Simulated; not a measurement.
**Changed inputs in constrained RPA: PtS2 (1T sheet)**

What does U in PtS2 (1T sheet) depend on besides the window?

Main program and level: unnamed code; constrained RPA on PBEsol, plane waves, PAW.

Report form: the programs' logs are mostly left out.

### Step 1. The starting structure

The cell holds 3 atoms: 1 Pt and 2 S. Cell: a = 3.536 Å, b = 3.536 Å, c = 29.688 Å, α = 90.0°, β = 90.0°, γ = 120.0°. Vacuum lies along c.

The structure was relaxed with PBEsol. The structure was generated from a model, not taken from a measurement. The runs that relaxed it are not among those shown. The program's search for lower electronic states was switched off, so nothing shows that the state found is the lowest. Spin-orbit coupling is left out unless a step names it. The default PAW set here is soft_2. Its files were made with PBE. The Coulomb interaction is cut off across the vacuum.

### Step 2. Base: Pt t2g + anion p, bands v9 to v1, 6×6×1 mesh, medium accuracy

Constrained RPA screens the interaction with every transition except those inside the target bands, which a later many-body model would treat itself.

input.yaml

```yaml
crystal:
  lattice:
    - [0.0, 2.50030696, 2.50030696]
    - [2.50030696, -2.50030696, 0.0]
    - [17.14028275, 17.14028275, -17.14028275]
  atoms:
    - { symbol: Pt, position: [0.0, 0.0, 0.3190518394] }
    - { symbol: S, position: [0.3333333333, 0.6666666667, 0.3600431717] }
    - { symbol: S, position: [0.6666666667, 0.3333333333, 0.2780605071] }
  periodic: [true, true, false]
kpoints:
  mp_grid: { grid: [12, 12, 1] }
hamiltonian:
  xc: pbesol
scf:
  occupations: { method: gaussian, width: 0.08 }
  n_extra_bands: 19
  max_iter: 150
  lower_state_search: "off"
output:
  crpa:
    kmesh: [6, 6, 1]
    target_bands: [v9, v1]
    projections:
      - { species: Pt, l: d, shell: 5, orbitals: [dxz, dyz, dxy] }
      - { species: S, l: p, shell: 3 }
  local_orbitals:
    kmesh: [12, 12, 1]
    orbitals:
      - { species: Pt, l: d, shell: 5, orbitals: [dxz, dyz, dxy] }
      - { species: S, l: p, shell: 3 }
    window: { bands: [v9, v1] }
    seedname: lo
```

Launch:

```bash
dft run input.yaml --threads 4 --pin off --max-ram 14745MiB --backend cpu --events-out ev --progress --plain --runs-dir out
```

It took 5.5 min on 4 threads of Arm Neoverse V1, shared host; peak memory 1.8 GiB.

Numbers from this step:

```
U                                                 : 3.554 eV
U prime (inter-orbital)                           : 2.642 eV
J                                                 : 0.4387 eV
bare V                                            : 15.14 eV
bare J                                            : 0.6274 eV
stated bound on U                                 : 0.01029 eV
U over bare V                                     : 0.2347
electrons in the window                           : 18
head of the constrained inverse dielectric matrix : 0.5202
least eigenvalue of the projection's overlap      : 0.2560
target functions                                  : 9
bands in the sums                                 : 30
r.m.s. miss of the model bands                    : 0.001552 eV
width of the target bands                         : 6.600 eV
weight of the projected orbitals in the window    : 0.9355
```

On the Pt t2g shell, screening brings the on-site interaction from 15.1 eV down to U = 3.55 eV.

### Step 3. Changed: 9×9×1 mesh

Changes to input.yaml since step 2:

```diff
@@ -21,3 +21,3 @@
   crpa:
-    kmesh: [6, 6, 1]
+    kmesh: [9, 9, 1]
     target_bands: [v9, v1]
@@ -26,8 +26 @@
       - { species: S, l: p, shell: 3 }
-  local_orbitals:
-    kmesh: [12, 12, 1]
-    orbitals:
-      - { species: Pt, l: d, shell: 5, orbitals: [dxz, dyz, dxy] }
-      - { species: S, l: p, shell: 3 }
-    window: { bands: [v9, v1] }
-    seedname: lo
```

Wall time 22 min (4 threads); peak memory 2 GiB.

This step gave:

```yaml
u: 3.548 eV
u_prime_inter_orbital: 2.636 eV
j: 0.4386 eV
bare_v: 15.14 eV
bare_j: 0.6274 eV
stated_bound_on_u: 0.01022 eV
u_over_bare_v: 0.2344
electrons_in_the_window: 18
head_of_the_constrained_inverse_dielectric_matrix: 0.5217
least_eigenvalue_of_the_projection_s_overlap: 0.2560
target_functions: 9
bands_in_the_sums: 30
width_of_the_target_bands: 6.600 eV
weight_of_the_projected_orbitals_in_the_window: 0.9355
```

On the Pt t2g shell, screening brings the on-site interaction from 15.1 eV down to U = 3.55 eV.

### Step 4. Changed: 3×3×1 mesh

Changes to input.yaml since step 3:

```diff
@@ -21,3 +21,3 @@
   crpa:
-    kmesh: [9, 9, 1]
+    kmesh: [3, 3, 1]
     target_bands: [v9, v1]
```

The job ended after 48 s (4 threads; peak memory 1.7 GiB).

Numbers from this step:

| Item | Value |
| --- | --- |
| U | 3.814 eV |
| U prime (inter-orbital) | 2.901 eV |
| J | 0.4382 eV |
| bare V | 15.19 eV |
| bare J | 0.6267 eV |
| stated bound on U | 0.01177 eV |
| U over bare V | 0.2511 |
| electrons in the window | 18 |
| head of the constrained inverse dielectric matrix | 0.5708 |
| least eigenvalue of the projection's overlap | 0.2560 |
| target functions | 9 |
| bands in the sums | 30 |
| width of the target bands | 6.600 eV |
| weight of the projected orbitals in the window | 0.9355 |

On the Pt t2g shell, screening brings the on-site interaction from 15.2 eV down to U = 3.81 eV.

### Step 5. Changed: accuracy high

Changes to input.yaml since step 4:

```diff
@@ -21,3 +21,3 @@
   crpa:
-    kmesh: [3, 3, 1]
+    kmesh: [6, 6, 1]
     target_bands: [v9, v1]
@@ -26 +26,2 @@
       - { species: S, l: p, shell: 3 }
+    accuracy: high
```

Run time: 9.3 min. Hardware: 4 threads; peak memory 2 GiB.

This step gave:

```yaml
u: 3.555 eV
u_prime_inter_orbital: 2.642 eV
j: 0.4388 eV
bare_v: 15.14 eV
bare_j: 0.6274 eV
stated_bound_on_u: 6.75e-4 eV
u_over_bare_v: 0.2348
electrons_in_the_window: 18
head_of_the_constrained_inverse_dielectric_matrix: 0.5202
least_eigenvalue_of_the_projection_s_overlap: 0.2560
target_functions: 9
bands_in_the_sums: 30
width_of_the_target_bands: 6.600 eV
weight_of_the_projected_orbitals_in_the_window: 0.9355
```

On the Pt t2g shell, screening brings the on-site interaction from 15.1 eV down to U = 3.56 eV.

### Step 6. Changed: sums over states

Changes to input.yaml since step 5:

```diff
@@ -26,2 +26,4 @@
       - { species: S, l: p, shell: 3 }
-    accuracy: high
+    accuracy: sum_over_states
+    n_empty_bands: 60
+    ecut_chi: 250
```

Run time: 1.7 min. Hardware: 4 threads; peak memory 1.3 GiB.

This variant gives U = 3.72 eV against 3.55 eV. It is a finite sum over empty states with no bound on its error and stays out of the table below.

### Step 7. Changed: sums without a band count

Changes to input.yaml since step 6:

```diff
@@ -27,3 +27 @@
     accuracy: sum_over_states
-    n_empty_bands: 60
-    ecut_chi: 250
```

Elapsed: 0.13 s, on 4 threads; peak memory 0.085 GiB.

The program refused the input before any cycle.

The program's message: “Error: 2 input errors — fix all and re-run”

The fault put into this input: sums without a band count.

### Step 8. Changed: r2SCAN

This step: constrained RPA on r2SCAN, plane waves, PAW.

Changes to input.yaml since step 7:

```diff
@@ -13,3 +13,3 @@
 hamiltonian:
-  xc: pbesol
+  xc: r2scan
 scf:
@@ -26,2 +26 @@
       - { species: S, l: p, shell: 3 }
-    accuracy: sum_over_states
```

It took 10 min on 4 threads; peak memory 2.6 GiB.

Numbers from this step:

```
U                                                 : 3.822 eV
U prime (inter-orbital)                           : 2.882 eV
J                                                 : 0.4545 eV
bare V                                            : 15.37 eV
bare J                                            : 0.6418 eV
stated bound on U                                 : 0.01111 eV
U over bare V                                     : 0.2487
electrons in the window                           : 18
head of the constrained inverse dielectric matrix : 0.5455
least eigenvalue of the projection's overlap      : 0.2653
target functions                                  : 9
bands in the sums                                 : 30
width of the target bands                         : 6.742 eV
weight of the projected orbitals in the window    : 0.9377
```

On the Pt t2g shell, screening brings the on-site interaction from 15.4 eV down to U = 3.82 eV.

### Step 9. Side by side

Times are wall times on 4 threads of Arm Neoverse V1, shared host, good to a factor of about two.

```csv
run,bare V (eV),U (eV),J (eV),bound on U (eV),width (eV),time
target window,15.14,3.554,0.439,0.0103,6.60,5.5 min
9×9×1 mesh,15.14,3.548,0.439,0.0102,6.60,22 min
3×3×1 mesh,15.19,3.814,0.438,0.0118,6.60,48 s
accuracy high,15.14,3.555,0.439,0.0007,6.60,9.3 min
r2SCAN,15.37,3.822,0.455,0.0111,6.74,10 min
```

### Step 10. Summary of results

```yaml
target_window: U 3.55 eV, J 0.44 eV
9x9x1_mesh: U 3.55 eV, J 0.44 eV
3x3x1_mesh: U 3.81 eV, J 0.44 eV
accuracy_high: U 3.56 eV, J 0.44 eV
r2scan: U 3.82 eV, J 0.45 eV
```

9×9×1 mesh moves U by −0.01 eV (within the solver's bounds, for the mean over orbitals) at 4.0 times the time. 3×3×1 mesh moves U by +0.26 eV at 0.15 times the time. Accuracy high moves U by +0.001 eV (within the solver's bounds, for the mean over orbitals). r2SCAN moves U by +0.27 eV. The printed bound covers the solver alone, not the mesh. The parent state is non-magnetic and the interaction static (zero frequency); U depends on the window and the orbitals, so it belongs to this model alone. Spin-orbit coupling, which is strong for atoms this heavy, is left out. A window that holds the anion p bands defines a model with explicit ligands; its U belongs to that model and is not the U of DFT+U.

[Paths, hosts, dates, memory and timing lines, banners, echoed tables and standing remarks are left out of the program output.]

[Logs are printed without paths, hosts, clocks, repeated set-up lines and the standing remarks that a program may print on its own settings, such as how far it seeks lower states.]

[Runs of the session that timed out or met a known fault of the program may be left out.]

[Hosts, paths, dates, database ids (printed as entryN), source tags and the programs' standing remarks are cut or masked in the printed files.]
